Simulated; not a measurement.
Entries from a set of simulations; values are calculated unless marked as measured. Some values are withheld and marked by numbers in brackets.

```
Work function of Cr(100): what the settings cost and change
1.0
     2.88000    0.00000    0.00000
     0.00000    2.88000    0.00000
     0.00000    0.00000   26.64000
Cr
7
Direct
  0.00000 0.00000 0.33784
  0.50000 0.50000 0.39189
  0.00000 0.00000 0.44595
  0.50000 0.50000 0.50000
  0.00000 0.00000 0.55405
  0.50000 0.50000 0.60811
  0.00000 0.00000 0.66216
# method: plane-wave DFT, PBE, built-in PAW (and 7 further levels or steps)
# program: unnamed code
# settings of one run: metal Cr, face 100, setting PBE, built-in PAW (420 eV), starting moments 2 -2 2 -2 2 -2 2 μB
# cost: 10 runs, 57 min in all on 4 threads of Arm Neoverse N1, shared host (the runs of this entry)
# notes: The program’s warnings: xc potential rough in thin density. The ladder’s slabs use the tabulated experimental lattice constant (two decimals; a low-temperature value for the alkali metals).
# work function, PBE, built-in PAW (420 eV): 3.697 eV
# work function, LDA, built-in PAW (420 eV): [1]
# work function, RPBE, built-in PAW (420 eV): 3.563 eV
# work function, r2SCAN, built-in PAW (500 eV): 3.733 eV
# work function, PBE, all layers relaxed: 3.706 eV
```

Fill in the bracketed values.

[1] work function, LDA, built-in PAW (420 eV) (Cr(100)): 4.020 eV. PBE on the default files gives 3.70 eV, and the settings tried spread the value from 3.56 to 4.02 eV.

[Logs are printed without paths, hosts, clocks, repeated set-up lines and the standing remarks that a program may print on its own settings, such as how far it seeks lower states.]

[Hosts, paths, dates, database ids (printed as entryN), source tags and the programs' standing remarks are cut or masked in the printed files.]

[Maps of the electrostatic potential energy from the program leave out the sawtooth potential of an applied field or a dipole correction, so their vacuum need not be flat; planar profiles and work functions include it.]
